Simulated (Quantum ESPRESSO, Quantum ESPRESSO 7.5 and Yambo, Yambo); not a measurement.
# Beyond one shot: SrCl2 (1T monolayer)

Aim: iterate the self-energy on SrCl2 (1T monolayer) and follow the gap from cycle to cycle.

Method: PBE and many-body steps on it, plane waves, in Quantum ESPRESSO 7.5 and Yambo 5.3.0.

### Step 1. Set-up

The cell holds 3 atoms: 1 Sr and 2 Cl. Its edges and angles: a = 4.451 Å, b = 4.451 Å, c = 16.000 Å, α = 90.0°, β = 90.0°, γ = 120.0°. Vacuum lies along c.

Coordinates:

```cif
data_structure
_symmetry_space_group_name_H-M 'P 1'
_symmetry_Int_Tables_number 1
_cell_length_a 4.4509
_cell_length_b 4.4509
_cell_length_c 16.0000
_cell_angle_alpha 90.000
_cell_angle_beta 90.000
_cell_angle_gamma 120.000
_cell_volume 274.50
loop_
_atom_site_label
_atom_site_type_symbol
_atom_site_fract_x
_atom_site_fract_y
_atom_site_fract_z
_atom_site_occupancy
Sr1 Sr 0.00000 0.00000 0.50000 1
Cl2 Cl 0.33333 0.66667 0.58712 1
Cl3 Cl 0.66667 0.33333 0.41288 1
```

The structure was relaxed with PBE. The runs that relaxed it are not among those shown.

### Step 2. Empty states on the mesh, 6×6×1 mesh, 89 bands

This step: Quantum ESPRESSO 7.5; DFT, PBE, plane waves, norm-conserving pseudopotentials.

The sums over transitions need many empty states on a uniform mesh; this step solves for them.

File pw.in:

```
&control
  calculation = 'nscf'
  prefix = 'x'
  outdir = 'o'
  pseudo_dir = 'pseudo'
/
&system
  ibrav = 0
  nat = 3
  ntyp = 2
  ecutwfc = 56.0
  nbnd = 89
  force_symmorphic = .true.
/
&electrons
  conv_thr = 1e-9
  electron_maxstep = 80
  diago_full_acc = .true.
  diago_thr_init = 5e-6
/
ATOMIC_SPECIES
  Sr 87.62 Sr.upf
  Cl 35.45 Cl.upf
CELL_PARAMETERS angstrom
  4.4508881911 0.0000000002 0.0000000000
  -2.2254440957 3.8545822428 0.0000000000
  0.0000000000 0.0000000000 16.0000000000
ATOMIC_POSITIONS crystal
  Sr 0.0000000000 0.0000000000 0.5000000000
  Cl 0.3333333333 0.6666666667 0.5871160027
  Cl 0.6666666667 0.3333333333 0.4128839973
K_POINTS automatic
  6 6 1 0 0 0
```

Launch:

```bash
$ OMP_NUM_THREADS=1 mpirun -n 4 pw.x -nk 4 -in pw.in > pw.out
```

Log:

```text
Program PWSCF v.7.5 starts

     This program is part of the open-source Quantum ESPRESSO suite
     for quantum simulation of materials; please cite
         "P. Giannozzi et al., J. Phys.:Condens. Matter 21 395502 (2009);
         "P. Giannozzi et al., J. Phys.:Condens. Matter 29 465901 (2017);
         "P. Giannozzi et al., J. Chem. Phys. 152 154105 (2020);
     in publications or presentations arising from this work. More details at

     Atomic positions and unit cell read from directory:
     o/x.save/

     Message from routine setup:
[...]
23.1661

          k =-0.0000 0.3849 0.0000 ( 13080 PWs)   bands (ev):

[...]
20.2670  20.2988  20.7133  21.0216  21.0235  21.4478  21.7431  21.8021
    22.0400  22.1728  22.2531  22.3321  22.4227  22.7370  23.3623  23.7813
    23.8929

          k = 0.0000-0.5774 0.0000 ( 13072 PWs)   bands (ev):

     [... further k-points ...]

     highest occupied, lowest unoccupied level (ev):    -4.6681    1.1098

     XML data file, pseudopotentials, collected wavefunctions

=------------------------------------------------------------------------------=
   JOB DONE.
=------------------------------------------------------------------------------=
```

Run time: 32 s. Hardware: 4 MPI ranks of Arm Neoverse V1, shared host; peak memory 0.72 GiB.

Numbers from this step:

```yaml
gap: 5.778 eV
k_of_the_valence_top: 0.1667, 0.1667, 0
k_of_the_conduction_bottom: 0, 0, 0
least_direct_gap: 5.862 eV
k_points_computed: 7
lowest_point_of_the_top_converged_band_above_the_valence_top: 27.72 eV
```

On this mesh the gap is 5.778 eV.

The density comes from a self-consistent run that is not shown.

### Step 3. Conversion and set-up

This step: Yambo 5.3.0; conversion and set-up on PBE, plane waves, norm-conserving pseudopotentials.

The states are converted to the many-body program's format and the q mesh is built.

Launch:

```bash
$ (cd o/x.save; p2y > p2y.log; mv SAVE ../..); yambo > setup.log
```

Log:

```text
 Yambo, version 5.3.0

 [02] CORE Variables Setup
 =========================

  [02.01] Unit cells
  ==================

  Cell kind             :  HCP
  Atoms in the cell     :  Sr  Cl
  number of Sr atoms    :  1
  number of Cl atoms    :  2

  List of atomic masses
  Mass of Sr    :  87.62000
  Mass of Cl    :  35.45000

  List of atomic coordinates    : [cc]
  Sr1       :   0.00000   0.00000  15.11781  order 1
  Cl1       : -0.60952E-09   4.8561       17.752      order 2
  Cl2       :   4.20548   2.42803  12.48380  order 3

[...]
BZ  Q-points                                      :   36

 K/Q-points units:
 rlu = crystal or reduced units; cc = cartesian coordinates; iku = interal k-units

 Q [1]          [rlu]:  0.000000  0.000000  0.000000
 Q [2]          [rlu]:  0.17308E-16  0.16667       0.0000
 Q [3]          [rlu]:  0.34617E-16  0.33333       0.0000
 Q [4]          [rlu]: -0.51925E-16 -0.50000       0.0000
 Q [5]          [rlu]:  0.166667  0.166667  0.000000
 Q [6]          [rlu]:  0.166667  0.333333  0.000000
 Q [7]          [rlu]:  0.333333  0.333333  0.000000

  [03.01] X indexes
  =================

   [03.01.01] Sigma indexes
   ========================

 [06] Game Over & Game summary
```

### Step 4. G0W0

Now the one-shot GW correction: screening in the RPA, then the self-energy of the levels asked for.

This step: G0W0 on PBE, plane waves, norm-conserving pseudopotentials.

File gw1.in:

```
HF_and_locXC
gw0
dyson
ppa
em1d
rim_cut
rim_w
RandQpts= 3000000
RandGvec= 100 RL
CUTGeo= "slab z"
RandGvecW= 9 RL
EXXRLvcs= 56 Ry
VXCRLvcs= 224 Ry
Chimod= "HARTREE"
% BndsRnXp
 1 | 89 |
%
NGsBlkXp= 5.5 Ry
% LongDrXp
 1 | 1 | 0 |
%
% GbndRnge
 1 | 89 |
%
DysSolver= "n"
ExtendOut
PPAPntXp= 27.21138 eV
% QPkrange
 1 | 7 | 6 | 17 |
%
```

Launch:

```bash
$ OMP_NUM_THREADS=1 mpirun -n 4 yambo -F gw1.in -J gw1 -C gw1 > gw1.log
```

Log:

```text
 Yambo, version 5.3.0

 [02] CORE Variables Setup
 =========================

  [... cell, symmetries and grids as in the set-up ...]

  [02.05] Energies & Occupations
  ==============================

  [X] === General ===
  [X] Electronic Temperature                        :  0.000000  0.000000 [eV K]
  [X] Bosonic    Temperature                        :  0.000000  0.000000 [eV K]
  [X] Finite Temperature mode                       : no
  [X] El. density                                   :  0.87431E+23 [cm-3]
  [X] Fermi Level                                   : -4.668063 [eV]

  [X] === Gaps and Widths ===
  [X] Conduction Band Min                           :  5.777832 [eV]
  [X] Valence Band Max                              :  0.000000 [eV]
  [X] Filled Bands                                  :  12
  [X] Empty Bands                                   :   13   89
  [X] Direct Gap                                    :  5.861977 [eV]
  [X] Direct Gap localized at k                     :  1
  [X] Indirect Gap                                  :  5.777832 [eV]
  [X] Indirect Gap between kpts                     :   5   1
  [X] Last valence band width                       :  0.332858 [eV]
  [X] 1st conduction band width                     :  1.205854 [eV]

 [03] Transferred momenta grid and indexing
 ==========================================

 IBZ Q-points                                      :   7
 BZ  Q-points                                      :   36

 K/Q-points units:
 rlu = crystal or reduced units; cc = cartesian coordinates; iku = interal k-units

 Q [1]          [rlu]:  0.000000  0.000000  0.000000
 Q [2]          [rlu]:  0.17308E-16  0.16667       0.0000
 Q [3]          [rlu]:  0.34617E-16  0.33333       0.0000
 Q [4]          [rlu]: -0.51925E-16 -0.50000       0.0000
 Q [5]          [rlu]:  0.166667  0.166667  0.000000
 Q [6]          [rlu]:  0.166667  0.333333  0.000000
 Q [7]          [rlu]:  0.333333  0.333333  0.000000

 [04] Coloumb potential Random Integration (RIM)
 ===============================================

 Performing RIM of v_slab

  [04.01] RIM initialization
  ==========================

  * Diagonal components only detected *

  8 x (sBL volume)        :  0.029757 [a.u.]
  sBZ random points       :  3000000
  Points outside the sBZ  :  24000829
  RL volume               :  0.133906 [a.u.]
  Integrated volume       :  0.133901 [a.u.]

  [04.02] RIM integrals
  =====================

  Gamma point sphere radius             :  0.033757 [a.u.]
  Points outside the sphere             :  2398884
  [Int_sBZ(q=0) 1/q^2]*(Vol_sBZ)^(-1/3) =:  7.432699
                                 should be <:  7.795600

  Summary of Coulomb integrals for non-metallic bands |Q|[au] RIM/Bare

  Q [1] 0.100000E-4 0.953448 * Q [2] 0.143765 0.973691
  Q [5] 0.249008 1.017162 * Q [3] 0.287530 1.018887
  Q [6] 0.380366 1.016290 * Q [4] 0.431294 1.013857
  Q [7] 0.498016 1.011105
  Non-periodic chartesian directions : none
  Optical renormalization            :  30.23562 [au]
  Polarizability dimension           : length

 [05] Coloumb potential CutOffslab
 =================================

 Cut directionsZ
 Slab Cutoff:Z
 Symmetry test passed : yes

 [06] Dipoles
 ============

  [06.01] Setup: observables and procedures
  =========================================

  [WARNING] [x,Vnl] slows the Dipoles computation. To neglect it rename the ns.kb_pp file

 [07] Dynamic Dielectric Matrix (PPA)
 ====================================

 [WR./gw1//ndb.pp]---------------------------------------------------------------
  Brillouin Zone Q/K grids (IBZ/BZ)                :    7   36    7   36
  RL vectors                                       :  15809 [WF]
  Coulomb cutoff potential                         : slab z
  Electronic Temperature                           :  0.000000 [K]
  Bosonic    Temperature                           :  0.000000 [K]
  PPA    diel. fun.  energies                      : Perdew, Burke & Ernzerhof(X)+Perdew, Burke & Ernzerhof(C)
[...]
<7|nlXC|7> = -17.67913  0.12820E-17 <7|lXC|7> = -12.84026  0.14161E-15
 <8|nlXC|8> = -18.17481  0.56870E-17 <8|lXC|8> = -13.52591 -0.37763E-15
 <9|nlXC|9> = -18.17481 -0.65779E-17 <9|lXC|9> = -13.52591 -0.18882E-15
 <10|nlXC|10> = -18.75080  0.12026E-16 <10|lXC|10> = -14.27239 -0.18882E-15
 <11|nlXC|11> = -18.75080 -0.43330E-17 <11|lXC|11> = -14.27239  0.37763E-15
[...]
Corrections @ K [2] :  [eV]
[...]
Corrections @ K [3] :  [eV]
[...]
Corrections @ K [4] :  [eV]
[...]
Corrections @ K [5] :  [eV]
[...]
Corrections @ K [6] :  [eV]
[...]
Corrections @ K [7] :  [eV]
[...]
<15|nlXC|15> = -4.984248  0.10699E-17 <15|lXC|15> = -9.876358 -0.94408E-16
 <16|nlXC|16> = -5.732726  0.20501E-18 <16|lXC|16> = -11.31278 -0.94408E-16
 <17|nlXC|17> = -5.732730 -0.33814E-18 <17|lXC|17> = -11.31278  0.47204E-16

  [08.01] Hartree-Fock occupations report
  =======================================

  [Hartree-Fock] === General ===
  [Hartree-Fock] Electronic Temperature             :  0.000000  0.000000 [eV K]
  [Hartree-Fock] Bosonic    Temperature             :  0.000000  0.000000 [eV K]
  [Hartree-Fock] Finite Temperature mode            : no
  [Hartree-Fock] El. density                        :  0.87431E+23 [cm-3]
  [Hartree-Fock] Fermi Level                        : -4.668063 [eV]

  [Hartree-Fock] === Gaps and Widths ===
  [Hartree-Fock] Conduction Band Min                :  9.282766 [eV]
  [Hartree-Fock] Valence Band Max                   : -4.520156 [eV]
  [Hartree-Fock] Filled Bands                       :  12
  [Hartree-Fock] Empty Bands                        :   13   89
  [Hartree-Fock] Direct Gap                         :  13.91656 [eV]
  [Hartree-Fock] Direct Gap localized at k          :  1
  [Hartree-Fock] Indirect Gap                       :  13.80292 [eV]
  [Hartree-Fock] Indirect Gap between kpts          :   5   1
  [Hartree-Fock] Last valence band width            :  0.418937 [eV]
  [Hartree-Fock] 1st conduction band width          :  2.444268 [eV]

 [09] Dyson equation: Newton solver
 ==================================

  [09.01] RIM-W interpolation
  ===========================

  [WARNING] RIM-W works only for 2D semiconductors with slab cutoff
  Found compatible q grid: 2D
  q_min[ 1 ]:  0.16667      0.18776E-11   0.0000     [rlu]
   0.166667  0.083333  0.000000 [iku]
  q_min[ 2 ]:  0.23171E-11  0.16667       0.0000     [rlu]
  -0.63306E-11  0.16667       0.0000     [iku]
  G-vectors :   9
  G-vectors loaded:   61
  Number of interpolated frequencies:  2

  Evaluating coefficients q = 0
  Evaluating coefficients q = 0

  [09.02] RIM-W integrals
  =======================

  8 x (sBL volume)        :  0.029757 [a.u.]
  sBZ random points       :  3000000
  Points outside the sBZ  :  24000829
  RL volume               :  0.133906 [a.u.]
  Integrated volume       :  0.133901 [a.u.]

  [09.03] RIM integrals
  =====================

  Comparison between head Wc = W - v averages: < Wc > [au] RIM-W/RIM

   < -Wc [Q = 1] > 0.865798E-2 0.469865E-5 * < -Wc [Q = 2] > 0.002432 0.002359
   < -Wc [Q = 3] > 0.547940E-3 0.540986E-3 * < -Wc [Q = 4] > 0.204436E-3 0.202888E-3
   < -Wc [Q = 5] > 0.763881E-3 0.753040E-3 * < -Wc [Q = 6] > 0.279656E-3 0.277367E-3
   < -Wc [Q = 7] > 0.141792E-3 0.141125E-3

  Comparison between head Wc = W - v averages: < Wc > [au] RIM-W/RIM

   < -Wc [G = 1,G`=0] > 0.865798E-2 0.469865E-5 * < -Wc [G = 2,G`=0] >-0.863186E-3  0.00000
   < -Wc [G = 3,G`=0] >-0.863134E-3  0.00000 * < -Wc [G = 4,G`=0] > 0.256737E-4  0.00000
   < -Wc [G = 5,G`=0] > 0.256662E-4  0.00000 * < -Wc [G = 6,G`=0] > 0.316496E-4  0.00000
   < -Wc [G = 7,G`=0] > 0.316636E-4  0.00000 * < -Wc [G = 8,G`=0] >-0.103586E-4  0.00000
   < -Wc [G = 9,G`=0] >-0.103606E-4  0.00000

 [10] G0W0 (W PPA)
 =================

 [  GW  ] Bands range     :    1   89
 [GW/PPA] G damping       :  0.100000 [eV]

 QP @ state[ 1 ] K range:   1   7
 QP @ state[ 1 ] b range:   6  17

  Sc/G bands                                       :    1   89
  Sc/G damping                                     :  0.100000 ev
  Sc bands terminator                              : no
  Sx RL components                                 :  13063

  QP @ state[ 1 ] K range                          :   1   7
  QP @ state[ 1 ] b range                          :   6  17
  GF energies kind                                 : Perdew, Burke & Ernzerhof(X)+Perdew, Burke & Ernzerhof(C)
  GF WF`s kind                                     : Perdew, Burke & Ernzerhof(X)+Perdew, Burke & Ernzerhof(C)
  Xs energies kind                                 : Perdew, Burke & Ernzerhof(X)+Perdew, Burke & Ernzerhof(C)
  Xs WF`s kind                                     : Perdew, Burke & Ernzerhof(X)+Perdew, Burke & Ernzerhof(C)

 [14] Game Over & Game summary
```

Numbers from this step:

- G0W0 gap on the mesh: 9.091 eV
- starting gap on the mesh: 5.778 eV
- k of the valence top: 0.1667, 0.1667, 0
- k of the conduction bottom: 0, 0, 0
- least direct G0W0 gap on the computed points: 9.227 eV
- Z at the valence top: 0.8308
- Z at the conduction bottom: 0.8993

The gap on the mesh goes from 5.78 eV to 9.09 eV, a correction of +3.31 eV.

### Step 5. evGW0, cycle 1

This step: evGW0 on PBE, plane waves, norm-conserving pseudopotentials.

gw2.in, as its differences from gw1.in of step 4:

```diff
@@ -30 +30,2 @@
 %
+GfnQPdb= "E < ./gw1/ndb.QP"
```

Launch:

```bash
$ OMP_NUM_THREADS=1 mpirun -n 4 yambo -F gw2.in -J gw2,gw1_W -C gw2 > gw2.log
```

Log:

```text
 Yambo, version 5.3.0

 [02] CORE Variables Setup
 =========================

  [... cell, symmetries and grids as in the set-up ...]

  [02.05] Energies & Occupations
  ==============================

  [X] === General ===
  [X] Electronic Temperature                        :  0.000000  0.000000 [eV K]
  [X] Bosonic    Temperature                        :  0.000000  0.000000 [eV K]
  [X] Finite Temperature mode                       : no
  [X] El. density                                   :  0.87431E+23 [cm-3]
  [X] Fermi Level                                   : -4.668063 [eV]

  [X] === Gaps and Widths ===
  [X] Conduction Band Min                           :  5.777832 [eV]
  [X] Valence Band Max                              :  0.000000 [eV]
  [X] Filled Bands                                  :  12
  [X] Empty Bands                                   :   13   89
  [X] Direct Gap                                    :  5.861977 [eV]
  [X] Direct Gap localized at k                     :  1
  [X] Indirect Gap                                  :  5.777832 [eV]
  [X] Indirect Gap between kpts                     :   5   1
  [X] Last valence band width                       :  0.332858 [eV]
  [X] 1st conduction band width                     :  1.205854 [eV]

 [03] Transferred momenta grid and indexing
 ==========================================

 IBZ Q-points                                      :   7
 BZ  Q-points                                      :   36

 K/Q-points units:
 rlu = crystal or reduced units; cc = cartesian coordinates; iku = interal k-units

 Q [1]          [rlu]:  0.000000  0.000000  0.000000
 Q [2]          [rlu]:  0.17308E-16  0.16667       0.0000
 Q [3]          [rlu]:  0.34617E-16  0.33333       0.0000
[...]
[G+QP] Direct Gap localized at k                  :  1
  [G+QP] Indirect Gap                               :  9.091434 [eV]
  [G+QP] Indirect Gap between kpts                  :   5   1
  [G+QP] Last valence band width                    :  0.389621 [eV]
  [G+QP] 1st conduction band width                  :  2.145471 [eV]

  [coarse-grid] Minimum Bare Gap        [ev]:  5.777832
  [coarse-grid] Minimum Gap Correction  [ev]:  3.313602

  Eqp @ K [1]
  -29.68109 -13.46167 -13.21421 -13.21421 -11.49564 -10.93584  -1.39927  -1.06259
   -1.06203  -0.13593  -0.13616  -0.13640   9.09143  11.41432  11.41442  10.20817
   11.35484  12.31958  12.76761  13.29207  13.29207  14.05804  15.41050  16.50669
  Eqp @ K [2]
[...]
Eqp @ K [3]
[...]
Eqp @ K [4]
[...]
Eqp @ K [5]
[...]
Eqp @ K [6]
[...]
Eqp @ K [7]
[...]
-1.14874  -0.43341  -0.38961  -0.38962  11.23691  11.56888  11.56876  13.71634
   13.71598  14.19247  14.65917  14.82225  14.82225  15.64353  15.64353  15.79260

 [08] Dipoles
 ============

  [08.01] Setup: observables and procedures
  =========================================

 [09] Dynamic Dielectric Matrix (PPA)
 ====================================

  Sc/G bands                                       :    1   89
  Sc/G damping                                     :  0.100000 ev
  Sc bands terminator                              : no
  Sx RL components                                 :  13063

  QP @ state[ 1 ] K range                          :   1   7
  QP @ state[ 1 ] b range                          :   6  17
  GF energies kind                                 : Perdew, Burke & Ernzerhof(X)+Perdew, Burke & Ernzerhof(C)+ E < ./gw1/ndb.QP + @E Fit
  GF WF`s kind                                     : Perdew, Burke & Ernzerhof(X)+Perdew, Burke & Ernzerhof(C)
  Xs energies kind                                 : Perdew, Burke & Ernzerhof(X)+Perdew, Burke & Ernzerhof(C)
  Xs WF`s kind                                     : Perdew, Burke & Ernzerhof(X)+Perdew, Burke & Ernzerhof(C)

 [16] Game Over & Game summary
```

Numbers from this step:

| Quantity | Value |
| --- | --- |
| quasiparticle gap on the mesh | 9.331 eV |
| gap of the density functional on the mesh | 5.778 eV |
| k of the valence top | 0.1667, 0.1667, 0 |
| k of the conduction bottom | 0, 0, 0 |
| least direct quasiparticle gap on the computed points | 9.465 eV |
| Z at the valence top | 0.8371 |
| Z at the conduction bottom | 0.9251 |

Against G0W0 in Yambo (6×6×1 mesh, 89 bands, screening to 74.8 eV, Godby-Needs plasmon pole), the gap moves by +0.240 eV.

The program's own table gives 9.580 eV, which is too large where the input levels are shifted: this version takes Σc at the unshifted level E₀, yet steps from the shifted one. The value above is the Newton step from E₀, E₀ + Z(Σc + Σx − Vxc), rebuilt from the printed columns.

[end of part 1 of 2]

[Paths, hosts, dates, memory and timing lines, banners, echoed tables and standing remarks are left out of the program output.]

[Logs are printed without paths, hosts, clocks, repeated set-up lines and the standing remarks that a program may print on its own settings, such as how far it seeks lower states.]

[Runs of the session that timed out or met a known fault of the program may be left out.]

[Hosts, paths, dates, database ids (printed as entryN), source tags and the programs' standing remarks are cut or masked in the printed files.]
